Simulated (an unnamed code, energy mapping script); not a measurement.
## CaCoO2 in a distorted infinite layer structure: J from the energies of magnetic orders

Wanted: the magnetic order of CaCoO2 in a distorted infinite layer structure, its couplings and an estimate of its ordering temperature, by PBEsol+U (3.32 eV).

Calculated with the unnamed code; PBEsol with U = 3.32 eV on Co d, ortho-atomic projectors; plane waves, U on orthogonalised atomic orbitals unless named otherwise, collinear spin, no spin–orbit coupling.

**1. Starting point**

It takes space group Cmmm (No. 65, orthorhombic). Conventional cell: a = 5.391 Å, b = 5.492 Å, c = 3.155 Å, α = 90.00°, β = 90.00°, γ = 90.00°. Ca has 8 O at 2.49 Å nearest. Nearest to Co lie 4 O at 1.92 Å. Nearest to O lie 2 Co at 1.92 Å and 4 Ca at 2.49 Å. infinite layer prototype, lattice guessed from radii. Farther neighbours and most contacts between anions are not listed.

This cell was built for the study (infinite layer prototype, lattice guessed from radii), not taken from an experiment; the compound need not form in this structure.

The cell was relaxed beforehand in the unnamed code under PBEsol with U = 3.15 eV on Co d, ortho-atomic projectors, from parallel moments.

The U corrects the self-interaction that lets semilocal functionals spread d and f electrons too far. Its value here is typed, not computed.

**2. Which atoms carry moments**

One run in the crystal's own cell, under PBE with U = 3.68 eV on Co d, ortho-atomic projectors, shows which elements keep a moment. Transition or f elements with 0.3 μB or more enter the spin model; moments induced on other atoms do not.

The input, input.yaml:

```yaml
crystal:
  lattice:
    - [3.847723669, -0.035840926, 0.0]
    - [-0.035840923, 3.847723669, 1.0e-09]
    - [0.0, -1.0e-09, 3.154665127]
  atoms:
    - { symbol: Ca, position: [0.5, 0.5, 0.5] }
    - { symbol: Co, position: [0.0, 0.0, 0.0], spin: 3.0 }
    - { symbol: O, position: [0.5, 0.0, 0.0] }
    - { symbol: O, position: [0.0, 0.5, 0.0] }
magnetization:
  spin_polarized: true
kpoints:
  mp_grid: { grid: [7, 7, 8] }
hamiltonian:
  xc: pbe
  hubbard:
    sites: [{ species: Co, l: d, u_eff: 3.68 }]
    projectors: ortho-atomic
scf:
  occupations: { method: fermi_dirac, width: 0.05 }
output:
  eigenvalues: true
```

The run is started by

```bash
$ dft run input.yaml --threads 4 --pin off --max-ram 8192MiB --backend cpu --events-out ev --progress --plain --runs-dir out
```

Numbers of over 12 decimals in the logs are rounded to 6 here.

What it wrote:

```text
Engine: dft, aarch64-unknown-linux-gnu
Pseudopotentials: kind: paw
Pseudopotential: Ca, paw, valence charge 10, recommended cutoff 420 eV (normal), Ca.paw
Pseudopotential: Co, paw, valence charge 17, recommended cutoff 420 eV (normal), Co.paw
Pseudopotential: O, paw, valence charge 6, recommended cutoff 420 eV (normal), O.paw
Functional definition: PBE
  parameter kappa = 0.804
  parameter beta = 0.066725
  exchange = pbe_x(kappa = kappa, mu = beta*pi^2/3)
  correlation = pbe_c(beta = beta)
Crystal: 4 atoms, lattice volume = 46.701 Å³
Basis set: ecut = 420 eV, 919 PW (Γ)
Bands: 26, of which v1, the nominal top of the filled ones, is band 20 counted from 1 (19 counted from 0)
Symmetry: 8 space group operations
Space group: Cmmm (ITA 65), of the structure as read, at distance tolerance 3.6e-5 Å
Magnetic group: BNS 65.481 (UNI 579), of the structure as read, at distance tolerance 3.6e-5 Å
k-points: 80 of 392
Non-local potential: Ca, projectors of the file, l = 0: 3, l = 1: 2, l = 2: 2
Non-local potential: Co, projectors of the file, l = 0: 3, l = 1: 2, l = 2: 3, l = 3: 1
Non-local potential: O, projectors of the file, l = 0: 2, l = 1: 2, l = 2: 1
PAW form: soft (Blöchl's): semilocal exchange-correlation on the pseudo side does not see the compensation charge
PAW one-centre angular grid: Ca, 110 points (default); XC on 64 Gauss nodes
PAW one-centre angular grid: Co, 590 points (default); XC on 64 Gauss nodes
PAW one-centre angular grid: O, 110 points (default); XC on 64 Gauss nodes
Initial density: superposition of atomic densities (chi_scale 0.1, normalization cell, long waves kept (reshape's long-wave potential 0.00 eV rms))
Starting moments: Σ|m| = 3 μB on 1 of 4 sites
Initial wavefunctions: pseudopotential atomic-orbital guess
Functional: x = pbe(κ = 0.804, μ = 0.219515), c = pbe(β = 0.066725)
SCF iter   1: F=—  HF=-8079.079204 eV  |F-HF|=—  |Δ(HF+E_count)|=         —  Δρ=1.42e-1 (↑4.92e-2 ↓1.42e-1)  dr2=1.17e1  dr2_m=1.38e0  M=2.321 μB ∫|m|=2.385 μB  β_m=0.30  ethr=3.10e-3  ⟨swp⟩=8.1  Hψ=21751  notcnv=0
preconditioner: auto → Kerker (q_TF=auto, 2.648 Å⁻¹)  [metal: Δε(μ)=0.013 eV  Ē_g=13.271 eV  σ=0.050 eV  W_gap=0.07  n_scr=18 (ndim 8)  ℏωp=29.3 eV  f_vac=0.000  D(μ)=2.68/eV (n_scr^D=26)]
spin=Collinear: Kerker preconditioning applied to the charge; magnetization (m = ρ↑ − ρ↓) channel mixes plain (no charge-response kernel on spin).
SCF iter   2: F=—  HF=-8077.902670 eV  |F-HF|=—  |Δ(HF+E_count)|=    1.18e0  Δρ=4.31e-2 (↑2.70e-2 ↓4.31e-2)  dr2=1.14e0  dr2_m=1.45e-1  M=2.506 μB ∫|m|=2.699 μB  β_m=0.30  ethr=3.10e-3  ⟨swp⟩=2.8  Hψ=9620  notcnv=0  defer=188
[...]
SCF 1 converged in 24 iterations: F = -8078.576294 eV  dr2 = 4.95e-8
[...]
Symmetry: 4 space group operations
k-points: 116 of 392
[...]
Starting moments: Σ|m| = 3 μB on 1 of 4 sites; this step starts from the density that it was given
[...]
spin=Collinear: Resta preconditioning applied to the charge; magnetization (m = ρ↑ − ρ↓) channel mixes plain (no charge-response kernel on spin).
[...]
spin=Collinear: Kerker preconditioning applied to the charge; magnetization (m = ρ↑ − ρ↓) channel mixes plain (no charge-response kernel on spin).
[...]
SCF 2 converged in 4 iterations: F = -8078.576294 eV  dr2 = 3.73e-8
an SCF along what the orbitals of the run's state read of its open shells (or to have them read: on a GPU, or by another smearing), with 4 of the crystal's symmetry operations given up (116 k-points in place of 80), reached no lower state that the run goes on to. This is no proof of a minimum
the search or the solves at the SCF's close seem to have found levels that the self-consistency loop had missed (the run counts 2). By its estimate they hold under 1e-12 electrons; where the run keeps them, the occupations were computed again with them
SCF converged after 24 iterations
Magnetization: 2.8359 μB (20.9179 up, 18.0821 down)
Absolute magnetization: 2.8916 μB (∫|ρ↑−ρ↓|, with the PAW one-centre terms)
Spin contamination: 0.0300 ħ² per cell (⟨S²⟩ above its minimum at these occupations)
Per-site moments (μB) at R_I (Å): [(-0.00358609, 1.026250), (2.357716, 0.793627), (0.124094, 0.793627), (0.124094, 0.793627)]
Free energy (F): -8078.576294 eV
Harris-Foulkes:  -8078.576294 eV  (|F-HF|=3.68e-8)
Internal energy: -8078.573831 eV  (E = F + TS)
E sigma→0 (E₀):  -8078.575063 eV
Entropy (-TS):   -0.002464 eV (-0.616 meV/atom)
Fermi energy:    12.052907 eV
--- Per-component energies (eV) ---
  E_band       = -452.111326
  E_kinetic    = 1078.332691
  E_local      = -4891.918314  (includes V_loc(G=0)·N_el)
  E_nonlocal   = 621.115976
  E_hartree    = 1970.587258
  E_xc         = -443.609357
  E_vxc        = -564.416216  (∫ρ·V_xc dr)
  E_hubbard    = 1.056053  (on-site DFT+U / exact-exchange correction)
  E_vhub       = -11.408290  (the Hubbard potential's part of the band-sum identity)
  E_paw        = -2691.140438  (= ΣΔE_a)
  E_vpaw       = -625.011587  (= ΣTr[D̂ρ^β])
  E_aug_tail   = 0.005078  (compensation charges beyond the density's cutoff)
  E_ewald      = -3723.002779
  E_smearing   = -0.002464  (= −TS)
  E_closure    = -0.000000  (closes the sum)
  Σ components = -8078.576294   (vs F -8078.576294, Δ=0.00e0)
--- Band table (eV; the first three rows and the last of 160) ---
  k-point 0 ↑: bands = [... 16 lower, 7.1779, 8.4889, 9.1432, 9.3222, 9.3281, 12.7561, 14.9801, 16.4940, ... 2 higher]
  k-point 1 ↑: bands = [... 16 lower, 7.1782, 8.1682, 8.9952, 9.0806, 9.2725, 13.1649, 15.3858, 16.8776, ... 2 higher]
  k-point 2 ↑: bands = [... 16 lower, 7.1796, 7.7227, 8.3097, 8.9572, 9.1631, 14.0774, 16.5104, 17.0938, ... 2 higher]
  k-point 79 ↓: bands = [... 16 lower, 10.2468, 10.3831, 12.0109, 13.4928, 13.7977, 15.8144, 16.9733, 16.9821, ... 2 higher]
Occupation matrices written to <dir>
```

Elapsed: 17 s, on 4 threads of Arm Neoverse V2, shared host; peak memory 0.98 GiB.

Spin moment in the sphere by atom:

```csv
atom,spin moment in the sphere (μB)
Ca1,0.00
Co2,2.36
O3,0.12
O4,0.12
```

The run ends ferromagnetic; Co carries the moments.

**3. One set of occupation matrices for all orders**

A corrected shell can settle in several orbital fillings. One parallel run, with an occupation width a fifth wider than the orders use, therefore is to supply the occupation matrices. All orders start from them.

The cell differs from that of the last finished run.

The input, input.yaml:

```yaml
crystal:
  lattice:
    - [3.8478905916, 0.0, 0.0]
    - [0.0, 3.8478905916, 0.0]
    - [0.0, 0.0, 3.154665127]
  atoms:
    - { symbol: Ca, position: [0.5, 0.5, 0.5] }
    - { symbol: Co, position: [0.0, 0.0, 0.0], spin: 3.0 }
    - { symbol: O, position: [0.5, 0.0, 0.0] }
    - { symbol: O, position: [0.0, 0.5, 0.0] }
magnetization:
  spin_polarized: true
kpoints:
  mp_grid: { grid: [9, 9, 11] }
hamiltonian:
  xc: pbesol
  hubbard:
    sites: [{ species: Co, l: d, u_eff: 3.32 }]
    projectors: ortho-atomic
scf:
  occupations: { method: fermi_dirac, width: 0.06 }
output:
  eigenvalues: true
```

What it wrote:

```text
[...]
Crystal: 4 atoms, lattice volume = 46.709 Å³
Basis set: ecut = 420 eV, 915 PW (Γ)
Bands: 26, of which v1, the nominal top of the filled ones, is band 20 counted from 1 (19 counted from 0)
Symmetry: 16 space group operations
[...]
k-points: 90 of 891
[...]
Starting moments: Σ|m| = 3 μB on 1 of 4 sites
[...]
SCF iter   1: F=—  HF=-8010.204025 eV  |F-HF|=—  |Δ(HF+E_count)|=         —  Δρ=1.54e-1 (↑5.53e-2 ↓1.54e-1)  dr2=1.38e1  dr2_m=1.80e0  M=2.120 μB ∫|m|=2.207 μB  β_m=0.30  ethr=3.10e-3  ⟨swp⟩=8.0  Hψ=24504  notcnv=0
[...]
SCF iter  16: F=—  HF=-8008.925080 eV  |F-HF|=—  |Δ(HF+E_count)|=   2.42e-3  Δρ=5.30e-3 (↑2.78e-3 ↓5.30e-3)  dr2=3.65e-3  dr2_m=4.01e-3  M=2.385 μB ∫|m|=2.578 μB  β_m=0.30  ethr=6.85e-6  ⟨swp⟩=1.5  Hψ=5834  notcnv=0  defer=188
[...]
spin-set hold released at iteration 16 (site moments' squared step at or under half its running peak, from the soft ceiling on): the magnetisation degrees of freedom join the quasi-Newton model from the next iteration; the mixer history was flushed
SCF iter  17: F=—  HF=-8008.928817 eV  |F-HF|=—  |Δ(HF+E_count)|=   3.74e-3  Δρ=4.34e-3 (↑2.50e-3 ↓4.34e-3)  dr2=1.89e-3  dr2_m=2.90e-3  M=2.379 μB ∫|m|=2.571 μB  β_m=0.65  ethr=6.85e-6  ⟨swp⟩=1.4  Hψ=4716  notcnv=0  defer=188
[...]
SCF iter  35: F=-8008.917341 eV  HF=-8008.917341 eV  |F-HF|=2.86e-8  |Δ(HF+E_count)|=   1.11e-7  Δρ=9.80e-6 (↑3.78e-6 ↓9.80e-6)  dr2=6.20e-8  dr2_m=4.67e-9  M=2.440 μB ∫|m|=2.610 μB  ethr=1.02e-10  ⟨swp⟩=1.0  Hψ=13474  notcnv=0
SCF 1 converged in 35 iterations: F = -8008.917341 eV  dr2 = 6.20e-8
[...]
Symmetry: 8 space group operations
k-points: 150 of 891
[...]
SCF 2 converged in 9 iterations: F = -8009.066308 eV  dr2 = 2.59e-9
[...]
SCF 3 converged in 8 iterations: F = -8009.208626 eV  dr2 = 2.29e-9
[...]
SCF 4 converged in 7 iterations: F = -8009.050534 eV  dr2 = 1.38e-9
[...]
eigensolver tolerance schedule: the retry pair's looser diagonalisation over-reported the residual by 411297.80 of it (diagonalisation noise at an unbounded share of the residual, at the tolerance the schedule requests for it); recorded, not acted on — ethr = c·dr2/N_el stays at c = 1.0e-1
[...]
SCF 5 converged in 3 iterations: F = -8009.208626 eV  dr2 = 1.48e-9
[...]
an SCF towards the filling of the open d shells in which the orbitals that avoid the neighbouring atoms hold both spins ahead of the others, with 8 of the crystal's symmetry operations given up (150 k-points in place of 90), reached no lower state that the run goes on to. This is no proof of a minimum
Symmetry: 4 space group operations
k-points: 250 of 891
[...]
SCF converged after 3 iterations
Magnetization: 2.6196 μB (20.8098 up, 18.1902 down)
Absolute magnetization: 2.6869 μB (∫|ρ↑−ρ↓|, with the PAW one-centre terms)
[...]
Per-site moments (μB) at R_I (Å): [(-0.00323684, 1.026250), (2.214687, 0.793627), (0.101236, 0.793627), (0.101236, 0.793627)]
Free energy (F): -8009.208626 eV
[...]
Internal energy: -8009.200402 eV  (E = F + TS)
E sigma→0 (E₀):  -8009.204514 eV
Entropy (-TS):   -0.008224 eV (-2.056 meV/atom)
Fermi energy:    11.705670 eV
[...]
--- Band table (eV; the first three rows and the last of 300) ---
  k-point 0 ↑: bands = [... 16 lower, 7.5211, 8.2561, 8.9855, 9.0032, 9.0855, 12.5985, 14.6896, 16.2834, ... 2 higher]
  k-point 1 ↑: bands = [... 16 lower, 7.5211, 8.1062, 8.9031, 8.9531, 8.9696, 12.8197, 14.9096, 16.4986, ... 2 higher]
  k-point 2 ↑: bands = [... 16 lower, 7.5205, 7.8495, 8.4575, 8.8765, 8.8906, 13.3750, 15.5435, 16.8567, ... 2 higher]
  k-point 149 ↓: bands = [... 16 lower, 10.2168, 10.4714, 12.0736, 12.8944, 13.2024, 15.6222, 16.7093, 16.7484, ... 2 higher]
Occupation matrices written to <dir>
```

Run time: 2.5 min. Hardware: 4 threads; peak memory 1.7 GiB.

Read from the output:

| Quantity | Value |
| --- | --- |
| final state | ferromagnetic |
| electrons in the corrected shells | 7.412 e |
| largest moment | 2.215 μB |

**4. Parallel start in cell A (8 atoms)**

Each cell gets its own parallel run on the same mesh, so that most of the mesh error cancels in the differences.

The input, input.yaml:

```yaml
crystal:
  lattice:
    - [-3.8478905916, 0.0, -3.154665127]
    - [0.0, -3.8478905916, 3.154665127]
    - [0.0, 3.8478905916, 3.154665127]
  atoms:
    - { symbol: Ca, position: [0.5, 0.75, 0.25] }
    - { symbol: Ca, position: [0.5, 0.25, 0.75] }
    - { symbol: Co, position: [0.0, 0.0, 0.0], spin: 3.0 }
    - { symbol: Co, position: [0.0, 0.5, 0.5], spin: 3.0 }
    - { symbol: O, position: [0.5, 0.75, 0.75] }
    - { symbol: O, position: [0.5, 0.25, 0.25] }
    - { symbol: O, position: [0.0, 0.75, 0.25] }
    - { symbol: O, position: [0.0, 0.25, 0.75] }
magnetization:
  spin_polarized: true
kpoints:
  mp_grid: { grid: [9, 9, 9] }
hamiltonian:
  xc: pbesol
  hubbard:
    sites:
      - { species: Co, l: d, u_eff: 3.32 }
      - { site: 2, l: d, u_eff: 3.32, starting_ns: [{ spin: up, occupation_matrix: co2_major }, { spin: down, occupation_matrix: co2_minor }] }
      - { site: 3, l: d, u_eff: 3.32, starting_ns: [{ spin: up, occupation_matrix: co2_major }, { spin: down, occupation_matrix: co2_minor }] }
    projectors: ortho-atomic
    occupation_matrices:
      co2_major:
        matrix:
          - [0.954, 0.0, 0.0, 0.0, 0.002]
          - [0.0, 0.996, 0.001, 0.0, 0.0]
          - [0.0, 0.001, 0.996, 0.0, 0.0]
          - [0.0, 0.0, 0.0, 0.929, 0.0]
          - [0.002, 0.0, 0.0, 0.0, 0.997]
      co2_minor:
        matrix:
          - [0.745, 0.0, 0.0, 0.0, -0.284]
          - [0.0, 0.537, -0.442, 0.0, 0.0]
          - [0.0, -0.442, 0.537, 0.0, 0.0]
          - [0.0, 0.0, 0.0, 0.262, 0.0]
          - [-0.284, 0.0, 0.0, 0.0, 0.459]
scf:
  occupations: { method: fermi_dirac, width: 0.05 }
output:
  eigenvalues: true
  write_density: true
  write_potential: true
  elf: true
  volumetric_format: npy
```

What it wrote:

```text
Warning: crystal.symmetry: narrowed to the stabiliser of the occupation matrices — unitary ops 32 → 16; lowered by the specified shells (site 2, l: d), (site 3, l: d); largest admitted image defect 8.9e-16, smallest excluded 8.8e-1 — at a splitting's scale: the group the occupation matrices' own texture admits
[...]
Crystal: 8 atoms, lattice volume = 93.418 Å³
Basis set: ecut = 420 eV, 1811 PW (Γ)
Bands: 51, of which v1, the nominal top of the filled ones, is band 39 counted from 1 (38 counted from 0)
Symmetry: 16 space group operations
k-points: 125 of 729
[...]
Starting moments: Σ|m| = 6 μB on 2 of 8 sites
[...]
SCF iter   1: F=—  HF=-16021.251920 eV  |F-HF|=—  |Δ(HF+E_count)|=         —  Δρ=1.39e-1 (↑5.45e-2 ↓1.39e-1)  dr2=2.21e1  dr2_m=2.91e0  M=4.296 μB ∫|m|=4.393 μB  β_m=0.30  ethr=3.10e-3  ⟨swp⟩=8.8  Hψ=57181  notcnv=0  defer=37
[...]
SCF iter  11: F=—  HF=-16018.406221 eV  |F-HF|=—  |Δ(HF+E_count)|=   1.29e-3  Δρ=2.16e-4 (↑1.49e-4 ↓2.16e-4)  dr2=7.64e-5  dr2_m=5.59e-6  M=5.204 μB ∫|m|=5.341 μB  β_m=0.30  ethr=3.07e-7  ⟨swp⟩=2.0  Hψ=21514  notcnv=0  defer=1023
[...]
spin-set hold released at iteration 11 (settled: charge residual and site-moment steps within their bounds): the magnetisation degrees of freedom join the quasi-Newton model from the next iteration; the mixer history was flushed
SCF iter  12: F=—  HF=-16018.406789 eV  |F-HF|=—  |Δ(HF+E_count)|=   5.67e-4  Δρ=2.51e-4 (↑1.35e-4 ↓2.51e-4)  dr2=7.32e-5  dr2_m=1.29e-5  M=5.208 μB ∫|m|=5.344 μB  β_m=0.65  ethr=9.79e-8  ⟨swp⟩=2.0  Hψ=20333  notcnv=0  defer=1023
[...]
SCF iter  21: F=-16018.407557 eV  HF=-16018.407557 eV  |F-HF|=5.49e-9  |Δ(HF+E_count)|=   1.75e-8  Δρ=1.61e-6 (↑9.81e-7 ↓1.61e-6)  dr2=7.67e-9  dr2_m=1.29e-10  M=5.235 μB ∫|m|=5.369 μB  ethr=3.37e-11  ⟨swp⟩=1.0  Hψ=33262  notcnv=0
SCF 1 converged in 21 iterations: F = -16018.407557 eV  dr2 = 7.67e-9
[...]
SCF converged after 21 iterations
an eigenvalue changed by more than its tolerance at an iteration that met the thresholds in force, so the SCF went on 1 time: the last check found none over its tolerance
Magnetization: 5.2349 μB (41.6174 up, 36.3826 down)
Absolute magnetization: 5.3686 μB (∫|ρ↑−ρ↓|, with the PAW one-centre terms)
[...]
Per-site moments (μB) at R_I (Å): [(-0.00319082, 1.026250), (-0.00319082, 1.026250), (2.213251, 0.793627), (2.213251, 0.793627), (0.101013, 0.793627), (0.101013, 0.793627), (0.101013, 0.793627), (0.101013, 0.793627)]
Free energy (F): -16018.407557 eV
[...]
Internal energy: -16018.393729 eV  (E = F + TS)
E sigma→0 (E₀):  -16018.400643 eV
Entropy (-TS):   -0.013829 eV (-1.729 meV/atom)
Fermi energy:    11.701599 eV
[...]
--- Specified on-site occupations, and those of the state reported ---
  electrons in the specified blocks: 14.8240 specified, 14.8239 found
  site 2 (l=d) ↓: largest change of an orbital's occupation 0.0015; electrons 2.5400 specified, 2.5409 found; spectral distance 0.0015
[...]
site 2 (l=d) ↑: largest change of an orbital's occupation 0.0010; electrons 4.8720 specified, 4.8710 found; spectral distance 0.0012
[...]
--- Band table (eV; the first three rows and the last of 250) ---
  k-point 0 ↑: bands = [... 35 lower, 8.9873, 9.0035, 9.0857, 9.1601, 9.5117, 9.6876, 11.6895, 12.5983, ... 8 higher]
  k-point 1 ↑: bands = [... 35 lower, 8.9564, 9.0243, 9.1063, 9.1112, 9.4016, 9.5836, 12.0507, 12.7141, ... 8 higher]
  k-point 2 ↑: bands = [... 35 lower, 8.8577, 8.9034, 8.9351, 9.2533, 9.3355, 9.4359, 12.3608, 12.8784, ... 8 higher]
  k-point 124 ↓: bands = [... 35 lower, 10.7360, 11.7768, 11.9522, 12.1693, 12.4732, 13.4210, 15.5501, 15.7237, ... 8 higher]
Occupation matrices written to <dir>
```

Wall time 51 s (4 threads); peak memory 1.1 GiB; 3.2 min of CPU time.

Spin moment in the sphere by atom:

| atom | spin moment in the sphere (μB) |
| --- | --- |
| Ca1 | 0.00 |
| Ca2 | 0.00 |
| Co3 | 2.21 |
| Co4 | 2.21 |
| O5 | 0.10 |
| O6 | 0.10 |
| O7 | 0.10 |
| O8 | 0.10 |

The run ends ferromagnetic.

Spin density in the bc plane at fractional x = 0.000, with atoms of Co and O within 0.2 Å of it.

Ten even steps from '0' (-0.01 × 1e0 e/Å³) to '9' (7.22 × 1e0 e/Å³), each cell a mean:
```
51000000000002
00000000000000
00000000000000
00000000000000
00000000000000
00000012000000
00000059200000
00000035100000
00000000000000
00000000000000
00000000000000
00000000000000
20000000000001
92000000000005
```
Columns run along b (5.0 Å), rows up along c (5.0 Å). Atoms in or near the plane, at fractional coordinates: Co at (0.00, 0.00), Co at (0.50, 0.50), O at (0.75, 0.25), O at (0.25, 0.75).

ELF in the bc plane at fractional x = 0.000, with atoms of Co and O within 0.2 Å of it. It is the smooth field of the valence electrons, not physical close to the nuclei.

Ten even steps from '0' (0.06) to '9' (0.97), each cell a mean:
```
84135520000138
31478751001123
04756851001111
26735730111110
37877411211000
15763147521000
01320389710110
00001388413552
10011233147875
10011110375685
01111102673573
22110003787741
74210001576414
97201100132038
```
Columns run along b (5.0 Å), rows up along c (5.0 Å). Atoms in or near the plane, at fractional coordinates: Co at (0.00, 0.00), Co at (0.50, 0.50), O at (0.75, 0.25), O at (0.25, 0.75).

(Continued in part 2 of 3.)

[Logs and program files are shortened in this print: banners, set-up blocks, solver, clock and traceback lines can be left out without a mark of their own.]

[Logs are printed without paths, hosts, clocks, repeated set-up lines and the standing remarks that a program may print on its own settings, such as how far it seeks lower states.]

[Hosts, paths, dates, database ids (printed as entryN), source tags and the programs' standing remarks are cut or masked in the printed files.]

[Where a cell is said to come from a database of computed structures, the database is the Materials Project.]
